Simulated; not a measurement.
# Calculated records

Some values are withheld and marked by numbers in brackets.

```cif
data_si12h4s
_symmetry_space_group_name_H-M 'P 1'
_symmetry_Int_Tables_number 1
_cell_length_a 7.6792
_cell_length_b 7.6792
_cell_length_c 24.9238
_cell_angle_alpha 90.000
_cell_angle_beta 90.000
_cell_angle_gamma 60.000
_cell_volume 1272.84
loop_
_atom_site_label
_atom_site_type_symbol
_atom_site_fract_x
_atom_site_fract_y
_atom_site_fract_z
_atom_site_occupancy
H1 H 0.09452 0.07843 0.72029 1
H2 H 0.59452 0.07843 0.72029 1
S3 S 0.98956 0.98205 0.71066 1
S4 S 0.48956 0.98205 0.71066 1
H5 H 0.99937 0.49871 0.68439 1
H6 H 0.49937 0.49871 0.68439 1
Si7 Si 0.99926 0.99834 0.62360 1
Si8 Si 0.49926 0.99834 0.62360 1
Si9 Si 0.99948 0.49820 0.62418 1
Si10 Si 0.49948 0.49820 0.62418 1
Si11 Si 0.83217 0.33271 0.59275 1
Si12 Si 0.33217 0.33271 0.59275 1
Si13 Si 0.83316 0.83078 0.59237 1
Si14 Si 0.33316 0.83078 0.59237 1
Si15 Si 0.83368 0.33279 0.49785 1
Si16 Si 0.33368 0.33279 0.49785 1
Si17 Si 0.83391 0.83314 0.49750 1
Si18 Si 0.33391 0.83314 0.49750 1
Si19 Si 0.16677 0.16664 0.46563 1
Si20 Si 0.66677 0.16664 0.46563 1
Si21 Si 0.16738 0.66609 0.46558 1
Si22 Si 0.66738 0.66609 0.46558 1
Si23 Si 0.16667 0.16667 0.37088 1
Si24 Si 0.66667 0.16667 0.37088 1
Si25 Si 0.16667 0.66667 0.37088 1
Si26 Si 0.66667 0.66667 0.37088 1
Si27 Si 0.00000 0.00000 0.33943 1
Si28 Si 0.50000 0.00000 0.33943 1
Si29 Si 0.00000 0.50000 0.33943 1
Si30 Si 0.50000 0.50000 0.33943 1
H31 H 0.00000 0.00000 0.28086 1
H32 H 0.50000 0.00000 0.28086 1
H33 H 0.00000 0.50000 0.28086 1
H34 H 0.50000 0.50000 0.28086 1
_calc_subject 'Photoemission of Si(111) with SH on 50 % of the top atoms and H on the rest'
_calc_method 'DFT, PBE, plane-wave PAW, default files, scalar-relativistic'
_calc_program 'unnamed code'
_calc_settings_of_one_run 'cutoff 420 eV, 3×3×1 k-mesh, Fermi-Dirac occupations, smearing width 0.02 eV, photon energies (21.2, 100, 600, 1486.7, 5950) eV, gaussian fwhm 0.6 eV, lorentzian fwhm at zero 0.1 eV, sample temperature 77 K, light linear, analyser angle 30 deg from the beam (unpolarised) or the polarisation (linear), emission gaussian fwhm 0.3 eV, emission angle 60 deg from the normal, DOS method Gaussian, spectral half width 0.2 eV, supercell matrix ([2, 0, 0], [0, 2, 0], [0, 0, 1]), paw, dipole on, PAW set soft 2'
_calc_cost '3 runs, 7.5 min in all on 4 threads of Arm Neoverse V2, shared host (the runs of this entry)'
_calc_notes 'The program’s warnings: xc potential rough in thin density. The affinity uses the Kohn–Sham gap, which is too small, so the true affinity is lower and the true ionisation potential usually higher.'
_calc_ionisation_potential '5.03 eV (upper face; lower face 4.65 eV)'
_calc_electron_affinity_kohn_sham '[1]'
_calc_si_core_shifts_among_the_listed_atoms_from_the_last_listed_one '-0.01 to +0.50 eV'
```

```cif
data_h8c24o
_symmetry_space_group_name_H-M 'P 1'
_symmetry_Int_Tables_number 1
_cell_length_a 5.0445
_cell_length_b 5.0445
_cell_length_c 21.5137
_cell_angle_alpha 90.000
_cell_angle_beta 90.000
_cell_angle_gamma 60.000
_cell_volume 474.11
loop_
_atom_site_label
_atom_site_type_symbol
_atom_site_fract_x
_atom_site_fract_y
_atom_site_fract_z
_atom_site_occupancy
H1 H 0.09909 0.08586 0.67596 1
O2 O 0.98899 0.98932 0.65944 1
H3 H 0.50571 0.99965 0.64285 1
H4 H 0.99960 0.50508 0.64284 1
H5 H 0.49952 0.49888 0.64284 1
C6 C 0.99948 0.99934 0.59254 1
C7 C 0.49956 0.00035 0.59150 1
C8 C 0.00040 0.49943 0.59151 1
C9 C 0.49980 0.49960 0.59165 1
C10 C 0.83271 0.33367 0.56891 1
C11 C 0.33337 0.33332 0.56864 1
C12 C 0.83304 0.83288 0.56884 1
C13 C 0.33378 0.83257 0.56893 1
C14 C 0.83370 0.33266 0.49673 1
C15 C 0.33331 0.33326 0.49662 1
C16 C 0.83367 0.83363 0.49671 1
C17 C 0.33271 0.83366 0.49674 1
C18 C 0.16666 0.16663 0.47272 1
C19 C 0.66666 0.16670 0.47273 1
C20 C 0.16673 0.66663 0.47273 1
C21 C 0.66667 0.66664 0.47289 1
C22 C 0.16667 0.16667 0.40090 1
C23 C 0.66667 0.16667 0.40090 1
C24 C 0.16667 0.66667 0.40090 1
C25 C 0.66667 0.66667 0.40090 1
C26 C 0.00000 0.00000 0.37697 1
C27 C 0.50000 0.00000 0.37697 1
C28 C 0.00000 0.50000 0.37697 1
C29 C 0.50000 0.50000 0.37697 1
H30 H 0.00000 0.00000 0.32537 1
H31 H 0.50000 0.00000 0.32537 1
H32 H 0.00000 0.50000 0.32537 1
H33 H 0.50000 0.50000 0.32537 1
_calc_subject 'Photoemission of C(111) with OH on 25 % of the top atoms and H on the rest'
_calc_method 'DFT, PBE, plane-wave PAW, default files, scalar-relativistic'
_calc_program 'unnamed code'
_calc_settings_of_one_run 'cutoff 420 eV, 6×6×1 k-mesh, Fermi-Dirac occupations, smearing width 0.02 eV, photon energies (21.2, 40.8, 1486.7, 5414.7) eV, gaussian fwhm 0.6 eV, lorentzian fwhm at zero 0.2 eV, lorentzian slope 0.03 eV per eV, sample temperature 20 K, light linear, analyser angle 10 deg from the beam (unpolarised) or the polarisation (linear), emission gaussian fwhm 0.8 eV, DOS method Gaussian, spectral half width 0.1 eV, supercell matrix ([2, 0, 0], [0, 2, 0], [0, 0, 1]), paw, dipole on, PAW set soft 2'
_calc_cost '3 runs, 8.7 min in all on 4 threads of Arm Neoverse V2, shared host (the runs of this entry)'
_calc_notes 'The program’s warnings: xc potential rough in thin density. These regions are too coarse for a count of the upper face’s surface states. The affinity uses the Kohn–Sham gap, which is too small, so the true affinity is lower and the true ionisation potential usually higher.'
_calc_ionisation_potential '4.20 eV (upper face; lower face 3.68 eV)'
_calc_electron_affinity_kohn_sham '1.34 eV (slab's lowest empty level against the upper vacuum)'
_calc_c_core_shifts_among_the_listed_atoms_from_the_last_listed_one '-0.44 to +0.80 eV'
```

Fill in the bracketed values.

[1] electron affinity (Kohn–Sham) (Si12H4S): 3.95 eV (slab's lowest empty level against the upper vacuum). The valence top of Si(111) with SH on 50 % of the top atoms and H on the rest lies 5.03 eV (upper face; lower face 4.65 eV) below the vacuum and the lowest empty level 3.95 eV below the vacuum of the upper face.

[Logs are printed without paths, hosts, clocks, repeated set-up lines and the standing remarks that a program may print on its own settings, such as how far it seeks lower states.]

[Hosts, paths, dates, database ids (printed as entryN), source tags and the programs' standing remarks are cut or masked in the printed files.]

[Maps of the electrostatic potential energy from the program leave out the sawtooth potential of an applied field or a dipole correction, so their vacuum need not be flat; work functions include it.]
